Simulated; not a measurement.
# Gate voltage at the highest density: graphene 5 layers, ABC

A layer charged from two gates alike needs a voltage that grows with the carrier density; the slope is e over the total capacitance.

Set-up. Plane waves with PAW datasets (the program's set soft_2), PBE-D3(BJ); isolated slab, charged sheets 5 Å from the outer atoms behind model barriers, atoms held, Fermi-Dirac smearing of 0.05 eV. The voltage is that of the gates (their mean) against the layer's Fermi level, from the uncharged case, which has no gap over 0.05 eV.

```tsv
run	added electrons (10¹³ per cm²)	gate voltage (V)
run 1	−1.00	−0.45
run 2	−2.00	−0.91
run 3	−4.00	−1.76
run 4	−7.00	−2.97
run 5	−11.00	?
```

**Question.** What value belongs in the row marked “?”, and how far can the other rows tell?

A least-squares line through the 4 rows shown has slope 0.4183 and intercept −0.0585; no row lies more than 0.03 V off it. The capacitance is 1.602/0.4183 = 3.83 µF/cm², against 3.54 µF/cm² for plates 5 Å apart in vacuum on both sides; it is the larger, as where the added charge has its centre outside the outer atoms (not examined here). The line misses the origin, so the series is curved at low densities. At −11.00 it gives 0.4183 × (−11.00) + (−0.0585) = −4.66 V, beyond the rows fitted. Rounding and scatter of the rows alone allow about ±0.071 V there.

The run itself gives −4.54 V: a miss of +0.12 V, or 2.6 % of the value. The capacitance rises a little towards the highest density, as where a small density of states, a quantum capacitance in series, grows with doping.

Caveats: The gates are model sheets, not atoms, and low densities sample few k-points.

Wall times in the study that this comes from, which may hold more runs than are used here (PBE-D3(BJ), C, 10 atoms, cutoff 420 eV), all on 8 threads of Intel Xeon Platinum 8259CL at 2.50GHz (Skylake/Cascade Lake), shared host:

| run | charge | k-mesh | wall time |
| --- | --- | --- | --- |
| cell relaxation | 0 | 18×18×1 | 35 s |
| SCF, bands and DOS | 0 | 84×84×1 | 3 min |
| SCF and bands | +0.005262 | 84×84×1 | 3.3 min |
| SCF and bands | +0.010526 | 84×84×1 | 3.2 min |
| SCF and bands | +0.02105 | 84×84×1 | 3.3 min |
| SCF and bands | +0.036838 | 84×84×1 | 3.4 min |
| SCF and bands | +0.057888 | 84×84×1 | 3.2 min |
| SCF, bands and DOS | -0.010526 | 84×84×1 | 2.4 min |
| SCF, bands and DOS | -0.031576 | 84×84×1 | 2.3 min |

[Logs are printed without paths, hosts, clocks, repeated set-up lines and the standing remarks that a program may print on its own settings, such as how far it seeks lower states.]
